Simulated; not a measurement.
# 2H-WS2 3 layers, 2H (AA'): gap against applied field, fitted and tested on a withheld row

System: 2H-WS2 3 layers, 2H (AA'), 6 S and 3 W in the cell. Cell as run: a = 3.156, b = 3.156, c = 33.312 Å, angles 90.0, 90.0, 120.0°, 9 atoms. From the study “3-layer 2H-WS2 (2H stacking) in a perpendicular field”.

Method: plane-wave DFT, PBE-D3(BJ), built-in PAW; response to a field along the normal, atoms held. The program's warnings: xc potential rough in thin density. Semilocal functionals give gaps that are too small, and excitons are not included. Spin-orbit coupling is left out, which matters for the bands of elements this heavy.

The smaller of the gaps on the path and on the k-mesh, counted as 0 under 0.03 eV.

Computed values, one withheld:

| applied field (V/Å) | gap (eV) |
| --- | --- |
| -0.1 | 1.1127 |
| 0 | 1.1345 |
| 0.1 | ? |
| 0.2 | 1.0514 |
| 0.3 | 0.9596 |

**Question.** Choose a law, fit it, and give the withheld gap (applied field = 0.1 V/Å).

**Law.** A field shifts band edges to first order where they sit on different layers and to second order through mixing, so the gap is fitted as a parabola in the field. In symbols, E_g = c0 + c1 F + c2 F², with gap in eV.

**Fit.** Least squares on 4 rows gives c0 = 1.13188, c1 = -0.010633 and c2 = -1.89333.

| applied field (V/Å) | computed | fit | computed − fit |
| --- | --- | --- | --- |
| -0.1 | 1.1127 | 1.11401 | -0.00131 |
| 0 | 1.1345 | 1.13188 | 0.00262 |
| 0.2 | 1.0514 | 1.05402 | -0.00262 |
| 0.3 | 0.9596 | 0.95829 | 0.00131 |

The linear term is -0.0106 eV per V/Å and the quadratic one -1.89 eV per (V/Å)².

**Prediction.** At applied field = 0.1 V/Å the law predicts 1.11188 eV. The computed value is 1.1127 eV, 0.00082 above the prediction (0.1 % of it). The row lies between fitted rows, so this is an interpolation.

Wall times in the study that this comes from, which may hold more runs than are used here (PBE-D3(BJ), WS2, 9 atoms, k-mesh 18×18×1, cutoff 420 eV), all on 4 threads of Intel Xeon at 2.50GHz (Skylake/Cascade Lake), shared host:

| run | runs | wall time |
| --- | --- | --- |
| SCF, bands and DOS | 1 | 58 s |
| SCF and bands | 4 | 55 to 60 s each |

[Hosts, paths, dates, database ids (printed as entryN), source tags and the programs' standing remarks are cut or masked in the printed files.]

[Maps of the electrostatic potential energy from the program leave out the sawtooth potential of an applied field or a dipole correction, so their vacuum need not be flat; planar profiles and work functions include it.]
